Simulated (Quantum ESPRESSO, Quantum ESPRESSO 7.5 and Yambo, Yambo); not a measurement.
# Excitons of WS2 (2H monolayer) on ever denser meshes

How far does the k mesh set the exciton binding of WS2 (2H monolayer)?

Program: Quantum ESPRESSO 7.5 and Yambo 5.3.0. Level of theory: PBE and many-body steps on it, plane waves. Results are calculated unless marked as measured.

## (1) Starting point

The cell holds 3 atoms: 1 W and 2 S. Cell: a = 3.187 Å, b = 3.187 Å, c = 16.000 Å, α = 90.0°, β = 90.0°, γ = 120.0°. It derives from  ([{'formula': 'WS2', 'spacegroup': 194, 'source': 'prototype of the bulk crystal'}]). Vacuum lies along c.

The structure was relaxed with PBE. The runs that relaxed it are not among those shown. Spin-orbit coupling is left out unless a step names it.

## (2) Empty states on the mesh, 9×9×1 mesh, 109 bands

This step: Quantum ESPRESSO 7.5; DFT, PBE, plane waves, norm-conserving pseudopotentials.

The sums over transitions need many empty states on a uniform mesh; this step solves for them.

pw.in reads:

```
&control
  calculation = 'nscf'
  prefix = 'x'
  outdir = 'o'
  pseudo_dir = 'pseudo'
/
&system
  ibrav = 0
  nat = 3
  ntyp = 2
  ecutwfc = 62.0
  nbnd = 109
  force_symmorphic = .true.
/
&electrons
  conv_thr = 1e-9
  electron_maxstep = 80
  diago_full_acc = .true.
  diago_thr_init = 5e-6
/
ATOMIC_SPECIES
  W 183.84 W.upf
  S 32.06 S.upf
CELL_PARAMETERS angstrom
  3.1869307851 0.0000000002 0.0000000000
  -1.5934653927 2.7599630198 0.0000000000
  0.0000000000 0.0000000000 16.0000000000
ATOMIC_POSITIONS crystal
  W 0.3333333333 0.6666666667 0.5000000000
  S 0.6666666667 0.3333333333 0.5982130861
  S 0.6666666667 0.3333333333 0.4017869139
K_POINTS automatic
  9 9 1 0 0 0
```

Launch:

```console
> OMP_NUM_THREADS=1 mpirun -n 16 pw.x -nk 4 -in pw.in > pw.out
```

The program printed:

```text
Program PWSCF v.7.5 starts

     This program is part of the open-source Quantum ESPRESSO suite
     for quantum simulation of materials; please cite
         "P. Giannozzi et al., J. Phys.:Condens. Matter 21 395502 (2009);
         "P. Giannozzi et al., J. Phys.:Condens. Matter 29 465901 (2017);
         "P. Giannozzi et al., J. Chem. Phys. 152 154105 (2020);
     in publications or presentations arising from this work. More details at

     Atomic positions and unit cell read from directory:
     o/x.save/

     Message from routine setup:
[...]
k =-0.0000 0.2566 0.0000 (  7883 PWs)   bands (ev):

[...]
36.3458  37.1916  37.3157  37.6376  38.0104  38.1487  38.8715  39.0664
    39.2579  39.5277  39.8244  40.4976  41.2305  41.4651  41.8074  42.5756
    42.7327  43.3406  43.6437  43.6530  43.7483

          k =-0.0000 0.3849 0.0000 (  7849 PWs)   bands (ev):

     [... further k-points ...]

     highest occupied, lowest unoccupied level (ev):     0.6479    2.4592

     XML data file, pseudopotentials, collected wavefunctions

=------------------------------------------------------------------------------=
   JOB DONE.
=------------------------------------------------------------------------------=
```

Wall time 10 s (16 MPI ranks of Arm Neoverse V1, shared host); peak memory 1 GiB.

This step gave:

```
gap                                                           : 1.811 eV
k of the valence top                                          : 0.3333, 0.3333, 0
k of the conduction bottom                                    : 0.3333, 0.3333, 0
least direct gap                                              : 1.811 eV
k points computed                                             : 12
lowest point of the top converged band, above the valence top : 42.54 eV
```

On this mesh the gap is 1.811 eV.

The density comes from a self-consistent run that is not shown.

## (3) Conversion and set-up

This step: Yambo 5.3.0; conversion and set-up on PBE, plane waves, norm-conserving pseudopotentials.

The states are converted to the many-body program's format and the q mesh is built.

Launch:

```console
> (cd o/x.save; p2y > p2y.log; mv SAVE ../..); yambo > setup.log
```

The program printed:

```text
 Yambo, version 5.3.0

 [02] CORE Variables Setup
 =========================

  [02.01] Unit cells
  ==================

  Cell kind             :  HCP
  Atoms in the cell     :  W  S
  number of W  atoms    :  1
  number of S  atoms    :  2

  List of atomic masses
  Mass of W     :  183.8400
  Mass of S     :  32.06000

  List of atomic coordinates    : [cc]
  W1       : -0.49009E-09   3.4770       15.118      order 1
  S1       :   3.01121   1.73852  18.08734  order 2
  S2       :   3.01121   1.73852  12.14828  order 3

[...]
K/Q-points units:
 rlu = crystal or reduced units; cc = cartesian coordinates; iku = interal k-units

 Q [ 1]         [rlu]:  0.000000  0.000000  0.000000
 Q [ 2]         [rlu]: -0.48543E-17  0.11111       0.0000
 Q [ 3]         [rlu]: -0.97086E-17  0.22222       0.0000
[...]
Q [ 8]         [rlu]:  0.111111  0.333333  0.000000
 Q [ 9]         [rlu]:  0.111111  0.444444  0.000000
 Q [10]         [rlu]:  0.222222  0.222222  0.000000
 Q [11]         [rlu]:  0.222222  0.333333  0.000000
 Q [12]         [rlu]:  0.333333  0.333333  0.000000

  [03.01] X indexes
  =================

   [03.01.01] Sigma indexes
   ========================

 [06] Game Over & Game summary
```

Hardware: 1 MPI rank.

## (4) Screening and self-energy, 9×9×1 mesh, 109 bands, screening to 129.3 eV

G0W0 replaces the xc potential by the self-energy, built once from these orbitals. Only a window of levels is corrected, while the sums run over the empty bands that the input names.

This step: G0W0 on PBE, plane waves, norm-conserving pseudopotentials.

gw1.in reads:

```
HF_and_locXC
gw0
dyson
ppa
em1d
rim_cut
rim_w
RandQpts= 3000000
RandGvec= 100 RL
CUTGeo= "slab z"
RandGvecW= 9 RL
EXXRLvcs= 62 Ry
VXCRLvcs= 248 Ry
Chimod= "HARTREE"
% BndsRnXp
 1 | 109 |
%
NGsBlkXp= 9.5 Ry
% LongDrXp
 1 | 1 | 0 |
%
% GbndRnge
 1 | 109 |
%
DysSolver= "n"
ExtendOut
PPAPntXp= 27.21138 eV
% QPkrange
 12 | 12 | 12 | 15 |
 1 | 1 | 12 | 15 |
%
```

Launch:

```console
> OMP_NUM_THREADS=2 mpirun -n 8 yambo -F gw1.in -J gw1 -C gw1 > gw1.log
```

The program printed:

```text
 Yambo, version 5.3.0

 [02] CORE Variables Setup
 =========================

  [... cell, symmetries and grids as in the set-up ...]

  [02.05] Energies & Occupations
  ==============================

  [X] === General ===
  [X] Electronic Temperature                        :  0.000000  0.000000 [eV K]
  [X] Bosonic    Temperature                        :  0.000000  0.000000 [eV K]
  [X] Finite Temperature mode                       : no
  [X] El. density                                   :  0.18475E+24 [cm-3]
[...]
QP @ state[ 1 ] b range                          :  12  15
  QP @ state[ 2 ] K range                          :  12  12
  QP @ state[ 2 ] b range                          :  12  15
  GF energies kind                                 : Perdew, Burke & Ernzerhof(X)+Perdew, Burke & Ernzerhof(C)
  GF WF`s kind                                     : Perdew, Burke & Ernzerhof(X)+Perdew, Burke & Ernzerhof(C)
  Xs energies kind                                 : Perdew, Burke & Ernzerhof(X)+Perdew, Burke & Ernzerhof(C)
  Xs WF`s kind                                     : Perdew, Burke & Ernzerhof(X)+Perdew, Burke & Ernzerhof(C)

 [14] Game Over & Game summary
```

Hardware: 8 MPI ranks.

Numbers from this step:

```
G0W0 gap on the points computed              : 2.864 eV
starting gap on the mesh                     : 1.811 eV
k of the valence top                         : 0.3333, 0.3333, 0
k of the conduction bottom                   : 0.3333, 0.3333, 0
least direct G0W0 gap on the computed points : 2.864 eV
```

The gap on the mesh goes from 1.81 eV to 2.86 eV, a correction of +1.05 eV.

The gap opens by 1.052 eV; the next steps shift the empty bands rigidly by 1.052 eV. The exciton steps add spin-orbit coupling, which this shift does not hold.

## (5) Empty states on the mesh, 9×9×1 mesh, 58 bands

This step: Quantum ESPRESSO 7.5; DFT, PBE with spin-orbit coupling, plane waves, norm-conserving pseudopotentials.

Changes to pw.in since step 2:

```diff
@@ -11,4 +11,6 @@
   ecutwfc = 62.0
-  nbnd = 109
+  nbnd = 58
   force_symmorphic = .true.
+  noncolin = .true.
+  lspinorb = .true.
 /
```

Launch:

```console
> OMP_NUM_THREADS=1 mpirun -n 16 pw.x -nk 4 -in pw.in > pw.out
```

The program printed:

```text
[banner, memory and clock lines left out]
Program PWSCF v.7.5 starts

     Atomic positions and unit cell read from directory:
     o/x.save/

     Message from routine setup:
     using ibrav=0 with symmetry is DISCOURAGED, use correct ibrav instead

     bravais-lattice index     =            0
     lattice parameter (alat)  =       6.0224  a.u.
     unit-cell volume          =     949.7132 (a.u.)^3
     number of atoms/cell      =            3
     number of atomic types    =            2
     number of electrons       =        26.00
[...]
13.3557  13.3558

          k =-0.0000 0.1283 0.0000 (  7865 PWs)   bands (ev):

[...]
13.4092  13.4092

          k =-0.0000 0.2566 0.0000 (  7883 PWs)   bands (ev):

[...]
8.8037   8.8037   9.6433   9.6433   9.7819   9.7819  10.5161  10.5161
    11.8297  11.8297  12.1308  12.1308  12.8383  12.8383  12.9504  12.9504
    13.6730  13.6731

          k =-0.0000 0.3849 0.0000 (  7849 PWs)   bands (ev):

     [... further k-points ...]

     highest occupied, lowest unoccupied level (ev):     0.8718    2.4273

     XML data file, pseudopotentials, collected wavefunctions
```

Elapsed: 9.4 s, on 16 MPI ranks; peak memory 1.1 GiB; 2.3 min of CPU time.

This step gave:

* gap: 1.555 eV
* k of the valence top: 0.3333, 0.3333, 0
* k of the conduction bottom: 0.3333, 0.3333, 0
* least direct gap: 1.555 eV
* k points computed: 12
* lowest point of the top converged band, above the valence top: 12.28 eV

On this mesh the gap is 1.555 eV.

The density comes from a self-consistent run that is not shown, made with spin-orbit coupling and fully relativistic files.

## (6) Conversion and set-up

This step: Yambo 5.3.0; conversion and set-up on PBE with spin-orbit coupling, plane waves, norm-conserving pseudopotentials.

Launch:

```console
> (cd o/x.save; p2y > p2y.log; mv SAVE ../..); yambo > setup.log
```

The program printed:

```text
 Yambo, version 5.3.0

 [02] CORE Variables Setup
 =========================

  [02.01] Unit cells
  ==================

  Cell kind             :  HCP
  Atoms in the cell     :  W  S
  number of W  atoms    :  1
  number of S  atoms    :  2

  List of atomic masses
  Mass of W     :  183.8400
  Mass of S     :  32.06000

  List of atomic coordinates    : [cc]
  W1       : -0.49009E-09   3.4770       15.118      order 1
  S1       :   3.01121   1.73852  18.08734  order 2
  S2       :   3.01121   1.73852  12.14828  order 3

[...]
K/Q-points units:
 rlu = crystal or reduced units; cc = cartesian coordinates; iku = interal k-units

 Q [ 1]         [rlu]:  0.000000  0.000000  0.000000
 Q [ 2]         [rlu]: -0.48543E-17  0.11111       0.0000
 Q [ 3]         [rlu]: -0.97086E-17  0.22222       0.0000
[...]
Q [ 8]         [rlu]:  0.111111  0.333333  0.000000
 Q [ 9]         [rlu]:  0.111111  0.444444  0.000000
 Q [10]         [rlu]:  0.222222  0.222222  0.000000
 Q [11]         [rlu]:  0.222222  0.333333  0.000000
 Q [12]         [rlu]:  0.333333  0.333333  0.000000

  [03.01] X indexes
  =================

   [03.01.01] Sigma indexes
   ========================

 [06] Game Over & Game summary
```

(Part 1 of 4 ends here.)

[Paths, hosts, dates, memory and timing lines, banners, echoed tables and standing remarks are left out of the program output.]

[Logs are printed without paths, hosts, clocks, repeated set-up lines and the standing remarks that a program may print on its own settings, such as how far it seeks lower states.]

[Runs of the session that timed out or met a known fault of the program may be left out.]

[Hosts, paths, dates, database ids (printed as entryN), source tags and the programs' standing remarks are cut or masked in the printed files.]
